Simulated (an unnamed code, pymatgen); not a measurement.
## What does CsAl3P look like in a diffractometer?

```
sample
1.0
    5.0582855100     0.0000000000     0.0000000000
    0.0000000000     5.0582855100     0.0000000000
    0.0000000000     0.0000000000     5.0582855100
Cs P Al
1 1 3
Direct
0.00000000 0.00000000 0.00000000
0.50000000 0.50000000 0.50000000
0.50000000 0.50000000 0.00000000
0.50000000 0.00000000 0.50000000
0.00000000 0.50000000 0.50000000
```

The structure is made up (other elements in a known structure type) and was relaxed with DFT (PBEsol) in that symmetry; it need not be stable.

Give the powder pattern for Cu Kα (mean) X-rays, λ = 1.54184 Å, 2θ from 10° to 105° (lines of intensity 0.1 or more; isotropic B of 1.23 Å² (Cs), 1.63 Å² (P) and 2.02 Å² (Al)).

| 2θ (°) | d (Å) | I | hkl |
| --- | --- | --- | --- |
| 17.533 | 5.0583 | 29.9 | 100 |
| 24.894 | 3.5767 | 100.0 | 110 |
| 30.612 | 2.9204 | 67.7 | 111 |
| 35.494 | 2.5291 | 59.0 | 200 |
| 39.850 | 2.2621 | 16.0 | 210 |
| 43.841 | 2.0650 | 38.3 | 211 |
| 51.071 | 1.7884 | 35.9 | 220 |
| 54.416 | 1.6861 | 7.7 | 221, 300 |
| 57.626 | 1.5996 | 15.4 | 310 |
| 60.726 | 1.5251 | 22.4 | 311 |
| 63.735 | 1.4602 | 10.9 | 222 |
| 66.667 | 1.4029 | 3.2 | 320 |
| 69.536 | 1.3519 | 16.2 | 321 |
| 75.125 | 1.2646 | 4.5 | 400 |
| 77.863 | 1.2268 | 3.9 | 322, 410 |
| 80.573 | 1.1922 | 7.5 | 411, 330 |
| 83.262 | 1.1605 | 7.3 | 331 |
| 85.935 | 1.1311 | 11.5 | 420 |
| 88.600 | 1.1038 | 2.7 | 421 |
| 91.262 | 1.0784 | 3.6 | 332 |
| 96.600 | 1.0325 | 8.3 | 422 |
| 99.288 | 1.0117 | 1.4 | 430, 500 |
| 101.997 | 0.9920 | 8.6 | 431, 510 |
| 104.733 | 0.9735 | 5.3 | 511, 333 |

The strongest lines are 110 at 24.89°, 111 at 30.61° and 200 at 35.49°. These are simulated lines (pymatgen; kinematic powder X-ray diffraction, neutral independent atoms without anomalous dispersion, Lorentz-polarisation factor of an unpolarised beam without monochromator).

Intensity goes as |F|² × multiplicity × Lorentz-polarisation factor, with F = Σ f exp(−B s²) × Σ exp 2πi(hx + ky + lz) over the elements, s = sin θ/λ (f in electrons):

| hkl | s (Å⁻¹) | Cs: f·T × phase sum | P: f·T × phase sum | Al: f·T × phase sum | abs F | m | LP | I |
| --- | --- | --- | --- | --- | --- | --- | --- | --- |
| 110 | 0.140 | 46.88 × (1.00) | 11.55 × (1.00) | 9.89 × (-1.00) | 48.6 | 12 | 40.2 | 100.0 |
| 320 | 0.356 | 30.26 × (1.00) | 6.46 × (-1.00) | 5.63 × (-1.00) | 18.2 | 24 | 4.6 | 3.2 |
| 331 | 0.431 | 25.53 × (1.00) | 5.39 × (-1.00) | 4.46 × (3.00) | 33.5 | 24 | 3.1 | 7.3 |

For 110, |F| is 55 % of what all atoms in phase would give; for 320 it is 34 %.

Q: Which lines appear with neutrons of λ = 1 Å between 0° and 65°, and how strong are they (lines of intensity 1 or more; no thermal factor)?

| 2θ (°) | d (Å) | I | hkl |
| --- | --- | --- | --- |
| 11.346 | 5.0583 | 8.8 | 100 |
| 16.072 | 3.5768 | 44.8 | 110 |
| 19.716 | 2.9204 | 44.9 | 111 |
| 22.804 | 2.5291 | 98.0 | 200 |
| 25.539 | 2.2621 | 7.2 | 210 |
| 28.024 | 2.0650 | 30.5 | 211 |
| 32.471 | 1.7884 | 100.0 | 220 |
| 34.500 | 1.6861 | 5.1 | 221, 300 |
| 36.430 | 1.5996 | 18.7 | 310 |
| 38.276 | 1.5251 | 38.3 | 311 |
| 40.049 | 1.4602 | 45.4 | 222 |
| 41.759 | 1.4029 | 2.9 | 320 |
| 43.413 | 1.3519 | 27.3 | 321 |
| 46.581 | 1.2646 | 26.1 | 400 |
| 48.103 | 1.2268 | 4.5 | 322, 410 |
| 49.590 | 1.1923 | 16.3 | 411, 330 |
| 51.045 | 1.1605 | 23.2 | 331 |
| 52.471 | 1.1311 | 85.6 | 420 |
| 53.870 | 1.1038 | 3.8 | 421 |
| 55.244 | 1.0784 | 9.1 | 332 |
| 57.927 | 1.0325 | 73.2 | 422 |
| 59.239 | 1.0117 | 2.0 | 430, 500 |
| 60.533 | 0.9920 | 23.7 | 431, 510 |
| 61.812 | 0.9735 | 22.9 | 511, 333 |
| 64.323 | 0.9393 | 4.3 | 432, 520 |

The strongest lines are 220 at 32.47°, 200 at 22.80° and 420 at 52.47°. These are simulated lines (pymatgen; kinematic powder neutron diffraction, constant wavelength, bound coherent scattering lengths of natural elements, Lorentz factor 1/(sin² θ cos θ), nuclear scattering alone).

Scattering powers: Cs Z = 55, b = 5.42 fm, P Z = 15, b = 5.13 fm and Al Z = 13, b = 3.449 fm.

Wall times of the underlying runs (CsAl3P), all on 4 threads of Intel Xeon Platinum 8375C at 2.90GHz (Ice Lake), shared host:

| program | run | level | atoms | k-mesh | cutoff | wall time |
| --- | --- | --- | --- | --- | --- | --- |
| pymatgen | X-ray powder pattern | – | – | – | – | 2.3 s |
| pymatgen | neutron powder pattern | – | – | – | – | 1.9 s |
| unnamed code | cell relaxation | PBEsol | 5 | 5×5×5 | 420 eV | 8.2 s |

[Logs are printed without paths, hosts, clocks, repeated set-up lines and the standing remarks that a program may print on its own settings, such as how far it seeks lower states.]

[A formula made up here can match a known compound.]
